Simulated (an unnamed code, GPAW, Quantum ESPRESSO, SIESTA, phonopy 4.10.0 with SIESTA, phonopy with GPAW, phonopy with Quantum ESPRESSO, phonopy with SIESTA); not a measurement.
# Si3Ru (Pm-3m): frozen phonons in the unit cell, part 2 of 2

Aim: the zone-centre modes of Si3Ru (Pm-3m) from the forces on displaced atoms, in more than one program.

Quantum ESPRESSO 7.5; DFT LDA, scalar-relativistic, plane waves, JTH PAW pseudopotentials (first level; the others are named where they enter).

So far, highest optical zone-centre mode (no LO-TO term) (cm⁻¹): step 5 (force constants by phonopy, Quantum ESPRESSO LDA (own cell)) 292; step 8 (force constants by phonopy, GPAW LDA (own cell)) 293.

The structure was built from a prototype and need not be the compound's stable phase.

### Step 11. Force constants by phonopy, SIESTA PBEsol DZP (continued)

No LO-TO term; unit eigenvectors of the mass-weighted matrix. Modes at Γ, with each element's share of the kinetic energy (negative means imaginary):

| mode | frequency (cm⁻¹) | symmetry | Ru % | Si % |
| --- | --- | --- | --- | --- |
| 1 | -116.7 | T1u | 40 | 60 |
| 2 | -116.7 | T1u | 40 | 60 |
| 3 | -116.7 | T1u | 40 | 60 |
| 4 | 0.0 | T1u | 55 | 45 |
| 5 | 0.0 | T1u | 55 | 45 |
| 6 | 0.0 | T1u | 55 | 45 |
| 7 | 181.4 | T2u | 0 | 100 |
| 8 | 181.4 | T2u | 0 | 100 |
| 9 | 181.4 | T2u | 0 | 100 |
| 10 | 330.9 | T1u | 5 | 95 |
| 11 | 330.9 | T1u | 5 | 95 |
| 12 | 330.9 | T1u | 5 | 95 |

Displacements in mode 1 (-116.7 cm⁻¹), the largest set to 1:
```
Ru1  0.00 -0.13 -0.49
Si2  0.00  0.10  0.39
Si3  0.00  0.26  0.39
Si4  0.00  0.10  1.00
```

Displacements in mode 8 (181.4 cm⁻¹), the largest set to 1:
```
Ru1  0.00  0.00  0.00
Si2  0.00  0.65  0.80
Si3  1.00  0.00 -0.80
Si4 -1.00 -0.65  0.00
```

The highest optical mode goes from 292 cm⁻¹ in the first level to 331 cm⁻¹ in the same cell, which was relaxed with LDA and not with PBEsol.

### Step 12. The two compared: Quantum ESPRESSO LDA JTH PAW 40 (own cell) and SIESTA PBEsol DZP

Numbers from this step:

| Property | Result |
| --- | --- |
| root-mean-square difference | 36.47 cm⁻¹ |
| largest difference | 41.89 cm⁻¹ |

Optical modes, paired by symmetry label. Frequencies side by side, by row:

```
q (reciprocal lattice)  mode  Quantum ESPRESSO LDA JTH PAW 40 (own cell) (cm⁻¹)  SIESTA PBEsol DZP (cm⁻¹)
                 0 0 0     1                                             -143.2                    -116.7
                 0 0 0     2                                             -143.2                    -116.7
                 0 0 0     3                                             -143.2                    -116.7
                 0 0 0     7                                              139.5                     181.4
                 0 0 0     8                                              139.5                     181.4
                 0 0 0     9                                              139.5                     181.4
                 0 0 0    10                                              291.7                     330.9
                 0 0 0    11                                              291.7                     330.9
                 0 0 0    12                                              291.7                     330.9
```

The largest difference on the solved modes is 41.9 cm⁻¹, 14 % of the first level's highest frequency, on a mode that goes from 140 to 181 cm⁻¹.

### Step 13. Displaced cells, GPAW LDA szp(dzp)

Atomic orbitals (szp(dzp)) on a grid make a smaller and less complete basis than plane waves.

This step: DFT LDA, scalar-relativistic, numerical atomic orbitals (szp(dzp)), GPAW PAW setups (GPAW 26.7.0).

Contents of forces.py:

```python
import os
import numpy as np
from ase.io import read, write
from gpaw import GPAW, FermiDirac
from glob import glob
from ase.parallel import parprint, world

def calculator(label):
    return GPAW(mode='lcao', basis='szp(dzp)', h=0.14, xc='LDA', kpts={'size': (12, 12, 12), 'gamma': True},
                occupations=FermiDirac(0.1), convergence={'density': 1e-7}, maxiter=200, txt=label + '.txt')

forces = []
for name in sorted(glob('POSCAR-*')):
    atoms = read(name, format='vasp')
    atoms.calc = calculator(name.replace('POSCAR', 'disp'))
    forces.append(atoms.get_forces())
    parprint(name, 'energy', round(atoms.get_potential_energy(), 6), 'eV  largest force', round(float(abs(forces[-1]).max()), 5), 'eV/A', flush=True)
if world.rank == 0:
    np.save('forces.npy', np.array(forces))
```

Contents of POSCAR:

```
Ru Si
 1.0000000000000000
     3.7274740999999976    0.0000000000000000    0.0000000000000000
     0.0000000000000000    3.7274740999999976    0.0000000000000000
     0.0000000000000000    0.0000000000000000    3.7274740999999976
 Ru  Si 
   1   3
Direct
  0.0000000000000000  0.0000000000000000  0.0000000000000000
  0.0000000000000000  0.5000000000000000  0.5000000000000000
  0.5000000000000000  0.0000000000000000  0.5000000000000000
  0.5000000000000000  0.5000000000000000  0.0000000000000000
```

Contents of displace.py:

```python
import phonopy
from phonopy.interface.calculator import read_crystal_structure, write_supercells_with_displacements

cell, info = read_crystal_structure('POSCAR', interface_mode='vasp')
ph = phonopy.Phonopy(cell, supercell_matrix=[1, 1, 1], primitive_matrix='P')
ph.generate_displacements(distance=0.02)
write_supercells_with_displacements('vasp', ph.supercell, ph.supercells_with_displacements)
ph.save('phonopy_disp.yaml')
print(len(ph.supercells_with_displacements), 'displaced supercells of', len(ph.supercell), 'atoms')
```

Command:

```console
> python displace.py
> mpirun -n 2 gpaw python forces.py
```

Hardware: 2 MPI ranks of Arm Neoverse V1, shared host.

The run was cut off at its time limit.

The time allotted to this level ran out, so this level gives no phonons.

### Step 14. All levels side by side

Results are set side by side.

Optical modes at the zone centre, no LO-TO term. Levels:

| level | volume (Å³/atom) | highest (cm⁻¹) | median (cm⁻¹) | lowest optical (cm⁻¹) | imaginary modes |
| --- | --- | --- | --- | --- | --- |
| Quantum ESPRESSO LDA JTH PAW 40 (own cell) | 12.95 | 291.7 | 139.5 | -143.2 | 3 |
| GPAW LDA 600 (own cell) | 13 | 292.5 | 136.3 | -143.6 | 3 |
| SIESTA PBEsol DZP | 12.95 | 330.9 | 181.4 | -116.7 | 3 |

The highest mode spans 291.7 to 330.9 cm⁻¹ over the rows.

### Step 15. Outcome

```yaml
space_group_after_relaxation: Pm-3m
highest_and_lowest_optical_mode_quantum_espresso_lda_jth_paw_40_own_cell: 292 and -143 cm⁻¹
highest_and_lowest_optical_mode_gpaw_lda_600_own_cell: 292 and -144 cm⁻¹
highest_and_lowest_optical_mode_siesta_pbesol_dzp: 331 and -117 cm⁻¹
highest_optical_zone_centre_mode_no_lo_to_term_first_level: 291.7 cm⁻¹
```

With Quantum ESPRESSO LDA the optical modes of Si3Ru at the zone centre run from 143i to 292 cm⁻¹, so the structure is a saddle point at this level. In the first level's cell, SIESTA PBEsol DZP misses Quantum ESPRESSO LDA JTH PAW 40 by 13 % of its highest frequency (root mean square). Each in its own relaxed cell, GPAW LDA 600 misses Quantum ESPRESSO LDA JTH PAW 40 by 0.66 % of its highest frequency (root mean square). GPAW LDA 600 (own cell) and SIESTA PBEsol DZP stand 13 % apart by the same measure. Imaginary modes count as negative numbers here; near zero a small change of the force constants moves a frequency far, so these shares overstate differences in soft modes and another measure could rank the levels otherwise. No phonons were obtained from GPAW LDA szp(dzp). Every level has imaginary modes at the zone centre, so this structure is a saddle point. These are harmonic frequencies at zero temperature: anharmonic shifts and linewidths and thermal expansion are left out. In a metal the frequencies hang on the k mesh and the smearing, most of all near Kohn anomalies. The unnamed code's run uses PAW files made for PBE under another functional. The structure is a hypothetical one, built on a prototype. The electrons are smeared by 0.1 eV in the forces, which acts like an electron temperature; in a metal or semimetal, modes can move by several per cent with it and with the k mesh.

[Host names and launcher messages were left out of these logs when they were recorded.]

[Logs are printed without paths, hosts, clocks, repeated set-up lines and the standing remarks that a program may print on its own settings, such as how far it seeks lower states.]

[Hosts, paths, dates, database ids (printed as entryN), source tags and the programs' standing remarks are cut or masked in the printed files.]
